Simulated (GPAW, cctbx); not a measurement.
# Bonding in BiP as X-rays see it

Aim: compute the bonding part of the density of BiP, find which reflections carry it, and see how it biases an ordinary refinement.

The cell comes from substitution in a known structure type and wasn't matched to any measured phase. All numbers below are calculated.

**1. Find the equilibrium geometry**

The density hangs on the geometry, so cell and atoms are relaxed first, with the symmetry held. The cutoff is set higher than for the density because stress converges slowly with plane waves.

Settings: GPAW 26.7.0, PBE, 570 eV, 6×6×6 k-points, Fermi–Dirac width 0.1 eV, BFGS to 0.03 eV/Å.

```text
cell
1.0
     0.000000000    2.878500000    2.878500000
     2.878500000    0.000000000    2.878500000
     2.878500000    2.878500000    0.000000000
Bi P
1 1
Direct
0.500000000 0.500000000 0.500000000
0.000000000 0.000000000 0.000000000
```

```console
$ OMP_NUM_THREADS=1 mpirun -n 4 gpaw python run.py > gpaw.log
```

```text
BFGS:    0       -9.787855        0.525678
BFGS:    1       -9.798264        0.393078
BFGS:    2       -9.812031        0.017520
cell  4.1319 4.1319 4.1319  60.00 60.00 60.00
volume 49.880 A^3, largest force 0.000 eV/A, largest stress 0.11 GPa
```

After 2 steps the volume has changed by +4.6 % and the energy by -0.024 eV; the largest stress left is 0.11 GPa. It took 7.8 s on 4 cores of Arm Neoverse V2 (shared host), peak memory 0.71 GiB.

Relaxed structure: Fm-3m (no. 225), a = 5.8433 Å, b = 5.8433 Å, c = 5.8433 Å, α = 90.00°, β = 90.00°, γ = 90.00°.

```
atom  mult.    x  y  z
 Bi1      4  1/2  0  0
  P1      4    0  0  0
```

**2. Density and charge transfer**

X-rays see the whole electron density, so the PAW density is rebuilt with its core regions. Subtracting spherical free atoms from the same code cancels the cores and leaves the deformation density Δρ, the part due to bonding.

Settings: PBE, 450 eV, 7×7×7 k-points, Fermi–Dirac width 0.1 eV; primitive cell of 2 atoms.

```console
$ OMP_NUM_THREADS=1 mpirun -n 4 gpaw python run.py > gpaw.log
```

```text
|iter:   1|       0s |  -10.106480 | -0.29 |       |
|iter:   2|       0s |  -10.030164 | -2.44 | -1.16 |
|iter:   3|       0s |   -9.810602 | -2.05 | -1.22 |
...
|iter:   6|       1s |   -9.814695c| -5.24 | -3.26 |
|iter:   7|       1s |   -9.814708c| -5.68 | -3.66 |
|iter:   8|       1s |   -9.814709c| -7.46c| -4.54c|
```

```text
grid (42, 42, 42)  electrons 98.000  moved by bonding 0.381 e
deformation density beyond 0.5 A of the nuclei: max 0.056, min -0.045 e/A^3
atom        x       y       z   Voronoi charge  moment
Bi1    0.5000  0.5000  0.5000      0.304       0.00
P 2    0.0000  0.0000  0.0000     -0.304       0.00
mean inner potential of superposed free atoms 18.137 V
total magnetic moment 0.000 muB
```

Deformation density in a plane through the shortest contact of the Bi atom at the origin, in 0.01 e/Å³ (clipped at ±99); x from -1.6 to 4.5 Å, y from 2.4 down to -2.4 Å:

```text
  1   3   2   0  -1   0   3   3   0  -3   0   1   0  -2  -1   3
 -1   1   2   4   4   3   2   1  -1  -3  -2   0  -2  -3  -1   1
 -1   0   1   4   5   3   1   0  -1   0   1   2   1   0  -1   0
  0  -1  -1   0   1   0  -1  -1   0   1   4   5   4   2   0  -1
  1  -1  -4  -1   1  -1  -4  -1   1   2   3   3   3   2   2   0
  4   0  -1  -1   .  -1  -2   1   4   3  -1   .  -1   2   4   1
  5   1   1   .   .   .   1   2   5   4   .   .   .   3   5   2
  4   0  -1  -1   .  -1  -2   1   4   3  -1   .  -1   2   4   1
  1  -1  -4  -1   1  -1  -4  -1   1   2   3   3   3   2   2   0
  0  -1  -1   0   1   0  -1  -1   0   1   4   5   4   2   0  -1
 -1   0   1   4   5   3   1   0  -1   0   1   2   1   0  -1   0
 -1   1   2   4   4   3   2   1  -1  -3  -2   0  -2  -3  -1   1
  1   3   2   0  -1   0   3   3   0  -3   0   1   0  -2  -1   3
```

Atoms in or within 0.15 Å of the plane: Bi (0.0, 0.0), P (2.9, 0.0) Å. Dots mark points within about 0.45 Å of a nucleus; large values next to them are atomic features.

P gains most (-0.30 e) and Bi loses most (+0.30 e), as electronegativity suggests. Such charges fall far short of formal ones, since overlapping free atoms already put density on their neighbours. Along the shortest contact from the Bi atom at the map's origin, Bi–P at 2.92 Å, Δρ is +0.04 e/Å³ at the midpoint and highest, +0.06, 1.78 Å from Bi (points within 0.5 Å of a nucleus left out): little piles up between the atoms. Point values carry grid noise of about 0.01 e/Å³. The run needed 8 iterations, 4.2 s.

**3. Structure factors**

The Fourier components of Δρ, added to those of the free atoms, give the static X-ray structure factors; the Mott–Bethe relation turns them into the Fourier components V of the potential that fast electrons feel.

```text
static structure factors of the conventional cell: F in electrons, V (Mott-Bethe) in volts
   h  k  l      d  |F| table  |F| free   |F| DFT   change   |V| free  |V| DFT  change %
   1  1  1  3.3736   251.329   251.083   250.297   -0.786     5.469    5.675      3.8
   0  2  0  2.9216   334.543   334.492   334.847    0.355    11.277   11.208     -0.6
   0  2  2  2.0659   305.220   305.212   304.972   -0.240     8.510    8.533      0.3
   1  3  1  1.7618   219.227   219.162   219.588    0.425     3.768    3.738     -0.8
   2  2  2  1.6868   285.317   285.304   284.927   -0.376     6.974    6.999      0.4
   0  4  0  1.4608   270.058   269.995   270.391    0.395     5.981    5.962     -0.3
   1  3  3  1.3405   198.093   198.068   198.172    0.104     3.052    3.048     -0.1
   0  4  2  1.3066   257.572   257.451   257.528    0.077     5.277    5.274     -0.1
   2  4  2  1.1928   246.941   246.779   246.744   -0.035     4.746    4.748      0.0
   3  3  3  1.1245   182.660   182.623   182.596   -0.027     2.597    2.597      0.0
   1  5  1  1.1245   182.660   182.623   182.556   -0.067     2.597    2.599      0.1
   0  4  4  1.0330   229.424   229.244   229.237   -0.007     3.990    3.990      0.0
   1  5  3  0.9877   170.841   170.801   170.729   -0.072     2.268    2.270      0.1
   2  4  4  0.9739   222.030   221.857   221.832   -0.025     3.707    3.708      0.0
```

The largest X-ray change is -0.79 e on 111, 0.3 % of |F|. For electrons V goes as (Z − F)/g², so a change of F counts against Z − F, which is small at low angle and wherever the atoms' terms cancel: |V| of 111 moves by +3.8 % (5.47 to 5.67 V) against -0.3 % in |F|. The last three rows change by 0.07 e or less, against 0.79 e at the top: the effect is concentrated at low angle. The tabulated Hartree–Fock atoms differ from the free DFT atoms by up to 0.25 e, so the choice of reference atom matters too.

**4. The functional ladder**

The same geometry is run with other functionals, to see whether the bonding signal is larger than the spread between approximations. Free atoms are LDA for LDA and PBE otherwise; meta-GGAs and hybrids keep PBE cores. Any other changed setting is in the row's label.

| run | ΔF 111 (e) | ΔF 131 (e) | ΔF 040 (e) | q(P) (e) | moved (e) | time |
| --- | --- | --- | --- | --- | --- | --- |
| PBE | -0.786 | +0.425 | +0.395 | -0.304 | 0.381 | 4.2 s |
| LDA | -0.713 | +0.375 | +0.383 | -0.272 | 0.351 | 4 s |
| r2SCAN | -0.816 | +0.505 | +0.399 | -0.327 | 0.428 | 7.4 s |

At the base's settings ΔF(111) spans -0.816 to -0.713 e, a spread of 13 % of the PBE value; over the three listed reflections the spread is at most 31 %, so the sign holds and the size hangs on the functional. Times are from shared hosts.

**5. Refining ordinary atoms against data with bonding**

Routine crystallography fits spherical atoms. To see the bias, intensities are simulated from tabulated atoms plus the DFT change ΔF, so that bonding alone can misfit (1686 reflections of the full sphere, merged to the counts below, to 0.5 Å, 1.5 % proportional noise plus counting noise, assumed isotropic U as listed, Δρ smeared by the mean U) and refined with cctbx over different ranges.

| range | data | R1 | GooF | U Bi1 (true 0.0029) | U P1 (true 0.0054) | largest shift (Å) | Δρ max, min (e/Å³) |
| --- | --- | --- | --- | --- | --- | --- | --- |
| all data | 66 | 0.0016 | 0.91 | 0.0029 | 0.0054 | 0.0000 | 0.21, -0.22 |
| low resolution, d > 0.84 | 19 | 0.0020 | 1.06 | 0.0030 | 0.0054 | 0.0000 | 0.12, -0.18 |
| high order, d < 0.75 | 41 | 0.0013 | 0.85 | 0.0029 | 0.0053 | 0.0000 | 0.19, -0.14 |
| occupancies free, d > 0.7 | 29 | 0.0017 | 0.92 | 0.0029 | 0.0056 | 0.0000 | 0.07, -0.19 |

With all data GooF is 0.91, so at this noise the bonding hardly shows; the top residual peak, near noise level, lies 1.93 Å from P and 2.40 Å from Bi. No U is off by more than 3 s.u. at low resolution. Symmetry fixes every coordinate, so the shifts are zero by construction. With Bi1 held at 1 and the scale free, the other occupancies refine to P1 1.004(0.006), within three s.u. of full.

**6. Answer**

Bonding moves 0.38 e in the primitive cell of BiP and changes the structure factors of the conventional cell in the table above by at most 0.79 e (111, 0.3 %). The shortest bond, Bi–P, has Δρ = +0.04 e/Å³ at its midpoint. At the base's settings ΔF(111) spans -0.816 to -0.713 e, a spread of 13 % of the PBE value; over the three listed reflections the spread is at most 31 %, so the sign holds and the size hangs on the functional. With all data GooF is 0.91, so at this noise the bonding hardly shows. Limits: static density, frozen cores, no spin–orbit coupling.

[Outputs are excerpts: Python notices, other lines and further rows are left out; steps that failed or that the build refused (PBEsol, TPSS) are not shown.]

[Logs are printed without paths, hosts, clocks, repeated set-up lines and the standing remarks that a program may print on its own settings, such as how far it seeks lower states.]
